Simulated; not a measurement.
# B on Fe(100): change of the work function, part 2 of 3

How does B on the hollow site change the work function of Fe(100) as the layer fills?

Plane-wave DFT, PBEsol, built-in PAW (the session's first sound run).

So far, work function, upper face (eV): step 2 (the clean slab) 3.99; step 3 (21 atoms, coverage 0.25 ML, cell 2x2) 4.64.

### 4. Adsorbate added, k-mesh 5×5×1, coverage 0.5 ML

System of this step: Fe10B (B/Fe(100)). The cell holds 22 atoms: 20 Fe and 2 B. Cell: a = 5.740 Å, b = 5.740 Å, c = 24.207 Å, α = 90.0°, β = 90.0°, γ = 90.0°. Vacuum lies along c.

Another coverage, to see how the dipoles act on each other as their distance changes.

Input file input.yaml:

```yaml
crystal:
  lattice:
    - [5.74, 0.0, 0.0]
    - [0.0, 5.74, 0.0]
    - [0.0, 0.0, 24.2068879758]
  atoms:
    - { symbol: Fe, position: [0.0, 0.0, 0.3717950035], spin: 2.97 }
    - { symbol: Fe, position: [0.25, 0.25, 0.4310756513], spin: 2.3 }
    - { symbol: Fe, position: [0.0, 0.0, 0.4869003495], spin: 2.38 }
    - { symbol: Fe, position: [0.25, 0.25, 0.5444765354], spin: 2.18 }
    - { symbol: Fe, position: [0.0, 0.0, 0.5976477483], spin: 2.86 }
    - { symbol: Fe, position: [0.0, 0.5, 0.3717950035], spin: 2.97 }
    - { symbol: Fe, position: [0.25, 0.75, 0.4310756513], spin: 2.3 }
    - { symbol: Fe, position: [0.0, 0.5, 0.4869003495], spin: 2.38 }
    - { symbol: Fe, position: [0.25, 0.75, 0.5444765354], spin: 2.18 }
    - { symbol: Fe, position: [0.0, 0.5, 0.5976477483], spin: 2.86 }
    - { symbol: Fe, position: [0.5, 0.0, 0.3717950035], spin: 2.97 }
    - { symbol: Fe, position: [0.75, 0.25, 0.4310756513], spin: 2.3 }
    - { symbol: Fe, position: [0.5, 0.0, 0.4869003495], spin: 2.38 }
    - { symbol: Fe, position: [0.75, 0.25, 0.5444765354], spin: 2.18 }
    - { symbol: Fe, position: [0.5, 0.0, 0.5976477483], spin: 2.86 }
    - { symbol: Fe, position: [0.5, 0.5, 0.3717950035], spin: 2.97 }
    - { symbol: Fe, position: [0.75, 0.75, 0.4310756513], spin: 2.3 }
    - { symbol: Fe, position: [0.5, 0.5, 0.4869003495], spin: 2.38 }
    - { symbol: Fe, position: [0.75, 0.75, 0.5444765354], spin: 2.18 }
    - { symbol: Fe, position: [0.5, 0.5, 0.5976477483], spin: 2.86 }
    - { symbol: B, position: [0.25, 0.25, 0.6282049965] }
    - { symbol: B, position: [0.75, 0.75, 0.6282049965] }
magnetization:
  spin_polarized: true
kpoints:
  mp_grid: { grid: [5, 5, 1] }
hamiltonian:
  xc: pbesol
scf:
  occupations: { method: fermi_dirac, width: 0.1 }
  convergence: { dr2_threshold: 1.0e-08 }
efield:
  axis: 3
  dipole_correction: true
  ramp_position: 0.97
  ramp_width: 0.06
relax:
  f_tol: 0.02
  max_steps: 60
  constraints: [{ sites: [0, 1, 5, 6, 10, 11, 15, 16] }]
output:
  bader: true
  dos: { projected: true, e_range: [-8, 4] }
  write_potential: true
  write_density: true
  volumetric_format: npy
```

Command:

```console
$ dft run input.yaml --threads 4 --pin off --max-ram 12288MiB --backend cpu --events-out ev --progress --plain --runs-dir out
```

Wall time 11 min (4 threads of Arm Neoverse V2, shared host); peak memory 4.7 GiB.

The steps of the relaxation:

```
step  energy less that of the first step (eV)  largest force component (eV/Å)
   1                                   0.0000                          1.4019
   2                                  -0.3559                          0.8071
   3                                  -0.5487                          0.0573
   4                                  -0.5496                          0.0221
   5                                  -0.5498                          0.0012
```

The run keeps the 16 symmetry operations that it works with, so distortions that break them were not tested.

The atoms that moved most (Å):

```
atom     dx     dy      dz  length
 B21  0.000  0.000  -0.153   0.153
 B22  0.000  0.000  -0.153   0.153
 Fe5  0.000  0.000   0.100   0.100
Fe10  0.000  0.000   0.100   0.100
Fe15  0.000  0.000   0.100   0.100
Fe20  0.000  0.000   0.100   0.100
Fe19  0.000  0.000  -0.098   0.098
 Fe4  0.000  0.000  -0.098   0.098
```

Final coordinates:

```
Fe B
1.0
     5.74000    0.00000    0.00000
     0.00000    5.74000    0.00000
     0.00000    0.00000   24.20689
Fe B
20 2
Direct
  0.00000 0.00000 0.37180
  0.25000 0.25000 0.43108
  0.00000 0.00000 0.48740
  0.25000 0.25000 0.54043
  0.00000 0.00000 0.60177
  0.00000 0.50000 0.37180
  0.25000 0.75000 0.43108
  0.00000 0.50000 0.48740
  0.25000 0.75000 0.54550
  0.00000 0.50000 0.60177
  0.50000 0.00000 0.37180
  0.75000 0.25000 0.43108
  0.50000 0.00000 0.48740
  0.75000 0.25000 0.54550
  0.50000 0.00000 0.60177
  0.50000 0.50000 0.37180
  0.75000 0.75000 0.43108
  0.50000 0.50000 0.48740
  0.75000 0.75000 0.54043
  0.50000 0.50000 0.60177
  0.25000 0.25000 0.62190
  0.75000 0.75000 0.62190
```

This step gave:

| Item | Value |
| --- | --- |
| energy at zero smearing | -89270.9217 eV |
| total moment | 47.29 μB |
| work function, upper face | 5.349 eV |
| work function, lower face | 3.962 eV |
| dipole along the normal | -0.2526 e·Å |
| step between the vacuum levels | 1.387 eV |

The density of states has structure finer than the step of the table below, so its rows give means over 0.25 eV, whole bins alone (the curve runs from -8 to 1.98 eV). Peaks (eV: height): total -1.680: 69.8, -1.470: 64.6, -1.230: 77.9, -1.050: 84.5, -0.990: 79.3, 1.110: 62.1, 1.710: 63.4; up -3.400: 54.3, -2.290: 45.9, -1.680: 46.8, -1.470: 49.9, -1.200: 52.1, -1.050: 62.3, -0.990: 57.7; down -1.530: 42.9, 0.810: 55.1, 0.990: 49.6, 1.230: 44.0, 1.320: 49.8, 1.530: 48.8, 1.710: 60.9.

Table of density of states by energy, zero at the Fermi level; means over each step; values in states/eV a cell:

```
energy (eV)  total     up   down
      -7.75  0.734  0.155  0.579
      -7.50   6.24   3.36   2.88
      -7.25   1.81  0.473   1.34
      -7.00   2.31   1.58  0.736
      -6.75   3.06   1.67   1.39
      -6.50   1.91  0.599   1.31
      -6.25   1.54  0.997  0.540
      -6.00   2.25   2.11  0.146
      -5.75   2.74   1.30   1.44
      -5.50   2.92   1.91   1.01
      -5.25   6.07   4.57   1.50
      -5.00   7.20   5.25   1.95
      -4.75   13.4   9.87   3.54
      -4.50   16.8   14.6   2.22
      -4.25   17.1   13.7   3.37
      -4.00   18.4   15.7   2.69
      -3.75   24.8   17.1   7.70
      -3.50   29.4   23.3   6.09
      -3.25   35.9   29.6   6.26
      -3.00   29.2   21.3   7.83
      -2.75   40.4   28.1   12.2
      -2.50   36.8   25.4   11.4
      -2.25   32.0   22.6   9.42
      -2.00   25.4   18.4   7.01
      -1.75   42.2   22.1   20.1
      -1.50   48.4   23.7   24.7
      -1.25   50.0   30.2   19.8
      -1.00   62.5   40.9   21.7
      -0.75   38.5   20.9   17.6
      -0.50   25.4   11.9   13.5
      -0.25   23.2   12.5   10.6
       0.00   27.0   10.2   16.7
       0.25   20.0   4.04   15.9
       0.50   16.3   5.60   10.7
       0.75   23.9   3.87   20.0
       1.00   27.1   5.34   21.7
       1.25   32.2   3.62   28.6
       1.50   34.0   5.21   28.8
       1.75   36.8   2.36   34.4
```

Projected DOS per atom over height of the atomic layer and energy from the Fermi level. Layers: Fe4 Fe4 Fe4 Fe4 Fe4 B2 from below.

Ten even steps from '_' (0.00 states/eV) to '@' (3.07 states/eV), each cell a mean:
```
--++**++--..
++++======..
==::::--==..
++......::..
++--------..
--====++==..
++@@@@@@##..
**@@######::
**======++..
##----==++::
%%======++..
++==++++==..
====::--::..
--::::::....
..::--::....
__......__..
____________
____________
____________
__________..
__________..
__________..
```
Columns: height of the atomic layer (Å) from 9 to 15.1 (not evenly spaced); rows upwards: energy from the Fermi level (eV) from -7.96 to 1.95.

Projected DOS per atom, spin up over height of the atomic layer and energy from the Fermi level. Layers: Fe4 Fe4 Fe4 Fe4 Fe4 B2 from below.

Ten even steps from '_' (0.00 states/eV) to '@' (2.23 states/eV), each cell a mean:
```
__________..
__________..
__________..
__......__..
__::----....
..----==::__
::@@@@@@**__
==##==++**__
**--::::++..
%%::----**..
@@--==--**..
**==**++++__
++==::--::__
==----::..__
..::==--....
__......____
____________
____________
____________
__________..
____________
____________
```
Columns: height of the atomic layer (Å) from 9 to 15.1 (not evenly spaced); rows upwards: energy from the Fermi level (eV) from -7.96 to 1.95.

Projected DOS per atom, spin down over height of the atomic layer and energy from the Fermi level. Layers: Fe4 Fe4 Fe4 Fe4 Fe4 B2 from below.

Ten even steps from '0' (0.00 states/eV) to '9' (1.82 states/eV), each cell a mean:
```
599960
977770
733460
812020
721250
333431
444452
566552
234431
232212
223311
012211
011111
000001
000001
000000
000000
000000
000000
000000
000001
000001
```
Columns: height of the atomic layer (Å) from 9 to 15.1 (not evenly spaced); rows upwards: energy from the Fermi level (eV) from -7.96 to 1.95.

Site moment by atom:

```
atom  site moment (μB)
 Fe1              2.95
 Fe2              2.31
 Fe3              2.23
 Fe4              1.74
 Fe5              2.26
 Fe6              2.95
 Fe7              2.30
 Fe8              2.23
 Fe9              2.30
Fe10              2.26
Fe11              2.95
Fe12              2.30
Fe13              2.23
Fe14              2.30
Fe15              2.26
Fe16              2.95
Fe17              2.31
Fe18              2.23
Fe19              1.74
Fe20              2.26
 B21             -0.21
 B22             -0.21
```

The relaxation took 5 steps and lowered the energy by 0.55 eV; the largest force on the free atoms ends at 0.0012 eV/Å.

The covered face has 5.35 eV, +1.36 eV against the clean one; the bare back face has moved by +0.04 eV, a measure of how thin the slab is.

### 5. Adsorbate added, k-mesh 10×10×1, coverage 1 ML

System of this step: Fe5B (B/Fe(100)). The cell holds 6 atoms: 5 Fe and 1 B. Its edges and angles: a = 2.870 Å, b = 2.870 Å, c = 24.207 Å, α = 90.0°, β = 90.0°, γ = 90.0°. Vacuum lies along c.

input.yaml, the sections that differ from step 4:

```yaml
crystal:
  lattice:
    - [2.87, 0.0, 0.0]
    - [0.0, 2.87, 0.0]
    - [0.0, 0.0, 24.2068879758]
  atoms:
    - { symbol: Fe, position: [0.0, 0.0, 0.3717950035], spin: 2.97 }
    - { symbol: Fe, position: [0.5, 0.5, 0.4310756513], spin: 2.3 }
    - { symbol: Fe, position: [0.0, 0.0, 0.4869003495], spin: 2.38 }
    - { symbol: Fe, position: [0.5, 0.5, 0.5444765354], spin: 2.18 }
    - { symbol: Fe, position: [0.0, 0.0, 0.5976477483], spin: 2.86 }
    - { symbol: B, position: [0.5, 0.5, 0.6282049965] }
kpoints:
  mp_grid: { grid: [10, 10, 1] }
relax:
  f_tol: 0.02
  max_steps: 60
  constraints: [{ sites: [0, 1] }]
output:
  bader: true
  write_potential: true
  write_density: true
  volumetric_format: npy
# magnetization, hamiltonian, scf, efield: as in step 4
```

The job ended after 80 s (4 threads; peak memory 0.78 GiB; 5.2 min of CPU time).

The steps of the relaxation:

```
step  energy less that of the first step (eV)  largest force component (eV/Å)
   1                                   0.0000                          2.7972
   2                                  -0.2548                          1.5958
   3                                  -0.4077                          0.2256
   4                                  -0.4113                          0.0152
```

Forces are held to the 8 operations that the run works with; a distortion that breaks them can't arise in this run.

The atoms that moved most (Å):

```
atom     dx     dy      dz  length
 Fe5  0.000  0.000   0.262   0.262
  B6  0.000  0.000  -0.072   0.072
 Fe4  0.000  0.000  -0.051   0.051
 Fe3  0.000  0.000   0.028   0.028
```

The relaxed structure:

```xyz
6
Lattice="2.8700 0.0000 0.0000 0.0000 2.8700 0.0000 0.0000 0.0000 24.2069" Properties=species:S:1:pos:R:3
Fe    0.0000    0.0000    9.0000
Fe    1.4350    1.4350   10.4350
Fe    0.0000    0.0000   11.8148
Fe    1.4350    1.4350   13.1291
Fe    0.0000    0.0000   14.7294
B     1.4350    1.4350   15.1348
```

The relaxation took 4 steps and lowered the energy by 0.41 eV; the largest force on the free atoms ends at 0.015 eV/Å.

The covered face has 5.17 eV, +1.18 eV against the clean one; the bare back face has moved by +0.09 eV, a measure of how thin the slab is.

### 6. Work function against coverage

This step: plane-wave DFT, PBEsol, built-in PAW; work function against coverage.

The runs are now put side by side.

This step gave:

- work function of the clean face: 3.988 eV
- largest change of the work function: 1.361 eV

Table of work function of the covered face by coverage:

```
coverage (adsorbates/nm²)  work function of the covered face (eV)
                     0.00                                    3.99
                     3.04                                    4.64
                     6.07                                    5.35
                    12.14                                    5.17
```

The dipole per adsorbate comes from the change of the cell's dipole. Coverage, by row:

```
coverage (1/nm²)  coverage (ML)  work function (eV)  change (eV)  dipole per adsorbate, positive end outwards (debye)  mean height of the added atoms over the highest substrate atom (Å)
           3.035           0.25               4.643       0.6547                                               -0.569                                                              0.5424
            6.07            0.5               5.349        1.361                                               -0.576                                                              0.4872
           12.14              1               5.168         1.18                                               -0.238                                                              0.4054
```

### 7. The 0.25 ML cell at another level of theory, cutoff 420 eV, functional RPBE

This step: plane-wave DFT, RPBE, built-in PAW.

System of this step: Fe20B (B/Fe(100)). The cell holds 21 atoms: 20 Fe and 1 B. Its edges and angles: a = 5.740 Å, b = 5.740 Å, c = 24.207 Å, α = 90.0°, β = 90.0°, γ = 90.0°. Vacuum lies along c.

The geometry is kept and the functional is RPBE.

Input file input.yaml:

```yaml
crystal:
  lattice:
    - [5.74, 0.0, 0.0]
    - [0.0, 5.74, 0.0]
    - [0.0, 0.0, 24.2068879758]
  atoms:
    - { symbol: Fe, position: [0.0, 0.0, 0.3717950035], spin: 2.5 }
    - { symbol: Fe, position: [0.25, 0.25, 0.4310756513], spin: 2.5 }
    - { symbol: Fe, position: [-0.0025548159, -0.0025548159, 0.4871113996], spin: 2.5 }
    - { symbol: Fe, position: [0.25, 0.25, 0.5392184548], spin: 2.5 }
    - { symbol: Fe, position: [0.0081627516, 0.0081627516, 0.5997835008], spin: 2.5 }
    - { symbol: Fe, position: [0.0, 0.5, 0.3717950035], spin: 2.5 }
    - { symbol: Fe, position: [0.25, 0.75, 0.4310756513], spin: 2.5 }
    - { symbol: Fe, position: [-0.0025548159, 0.5025548159, 0.4871113996], spin: 2.5 }
    - { symbol: Fe, position: [0.25, 0.75, 0.5449657412], spin: 2.5 }
    - { symbol: Fe, position: [0.0081627516, 0.4918372484, 0.5997835008], spin: 2.5 }
    - { symbol: Fe, position: [0.5, 0.0, 0.3717950035], spin: 2.5 }
    - { symbol: Fe, position: [0.75, 0.25, 0.4310756513], spin: 2.5 }
    - { symbol: Fe, position: [0.5025548159, -0.0025548159, 0.4871113996], spin: 2.5 }
    - { symbol: Fe, position: [0.75, 0.25, 0.5449657412], spin: 2.5 }
    - { symbol: Fe, position: [0.4918372484, 0.0081627516, 0.5997835008], spin: 2.5 }
    - { symbol: Fe, position: [0.5, 0.5, 0.3717950035], spin: 2.5 }
    - { symbol: Fe, position: [0.75, 0.75, 0.4310756513], spin: 2.5 }
    - { symbol: Fe, position: [0.5025548159, 0.5025548159, 0.4871113996], spin: 2.5 }
    - { symbol: Fe, position: [0.75, 0.75, 0.5458758271], spin: 2.5 }
    - { symbol: Fe, position: [0.4918372484, 0.4918372484, 0.5997835008], spin: 2.5 }
    - { symbol: B, position: [0.25, 0.25, 0.6221895785] }
magnetization:
  spin_polarized: true
kpoints:
  mp_grid: { grid: [5, 5, 1] }
hamiltonian:
  xc: rpbe
scf:
  occupations: { method: fermi_dirac, width: 0.1 }
  convergence: { dr2_threshold: 1.0e-08 }
efield:
  axis: 3
  dipole_correction: true
  ramp_position: 0.97
  ramp_width: 0.06
output:
  write_potential: true
  write_density: true
  volumetric_format: npy
```

It took 2.8 min on 4 threads; peak memory 4.5 GiB.

Numbers from this step:

```
energy at zero smearing        : -89853.5648 eV
total moment                   : 50.21 μB
work function, upper face      : 4.383 eV
work function, lower face      : 3.667 eV
dipole along the normal        : -0.1304 e·Å
step between the vacuum levels : 0.7164 eV
```

Site moment by atom:

```
atom  site moment (μB)
 Fe1              2.99
 Fe2              2.39
 Fe3              2.37
 Fe4              1.92
 Fe5              2.51
 Fe6              2.99
 Fe7              2.35
 Fe8              2.37
 Fe9              2.30
Fe10              2.51
Fe11              2.99
Fe12              2.35
Fe13              2.37
Fe14              2.30
Fe15              2.51
Fe16              2.99
Fe17              2.32
Fe18              2.37
Fe19              2.33
Fe20              2.51
 B21             -0.24
```

The work function comes to 4.38 eV, -0.26 eV from the first level.

### 8. The 0.25 ML cell at another level of theory, cutoff 500 eV, functional r2SCAN

This step: plane-wave DFT, r2SCAN, built-in PAW.

The geometry is kept and the functional is r2SCAN; other changes against the main runs: cutoff 420 → 500.

Changes to input.yaml since step 7:

```diff
@@ -32,3 +32,3 @@
 hamiltonian:
-  xc: rpbe
+  xc: r2scan
 scf:
```

Wall time 7.8 min (4 threads); peak memory 6.7 GiB; 29 min of CPU time.

This step gave:

```
energy at zero smearing        : -89864.5072 eV
total moment                   : 55.27 μB
work function, upper face      : 4.515 eV
work function, lower face      : 3.759 eV
dipole along the normal        : -0.1376 e·Å
step between the vacuum levels : 0.7556 eV
```

Site moment by atom:

```
atom  site moment (μB)
 Fe1              3.23
 Fe2              2.75
 Fe3              2.73
 Fe4              2.36
 Fe5              2.83
 Fe6              3.23
 Fe7              2.73
 Fe8              2.73
 Fe9              2.69
Fe10              2.83
Fe11              3.23
Fe12              2.73
Fe13              2.73
Fe14              2.69
Fe15              2.83
Fe16              3.23
Fe17              2.70
Fe18              2.73
Fe19              2.70
Fe20              2.83
 B21             -0.32
```

The work function comes to 4.51 eV, -0.13 eV from the first level.

### 9. The 0.25 ML cell at another level of theory, cutoff 420 eV, functional LDA

This step: plane-wave DFT, LDA, built-in PAW.

The geometry is kept and the functional is LDA.

Changes to input.yaml since step 8:

```diff
@@ -32,3 +32,3 @@
 hamiltonian:
-  xc: r2scan
+  xc: lda
 scf:
```

It took 3.7 min on 4 threads; peak memory 4.4 GiB.

The work function comes to 4.92 eV, +0.27 eV from the first level.

(Part 2 of 3 ends here.)

[Logs are printed without paths, hosts, clocks, repeated set-up lines and the standing remarks that a program may print on its own settings, such as how far it seeks lower states.]

[Hosts, paths, dates, database ids (printed as entryN), source tags and the programs' standing remarks are cut or masked in the printed files.]

[Maps of the electrostatic potential energy from the program leave out the sawtooth potential of an applied field or a dipole correction, so their vacuum need not be flat; planar profiles and work functions include it.]
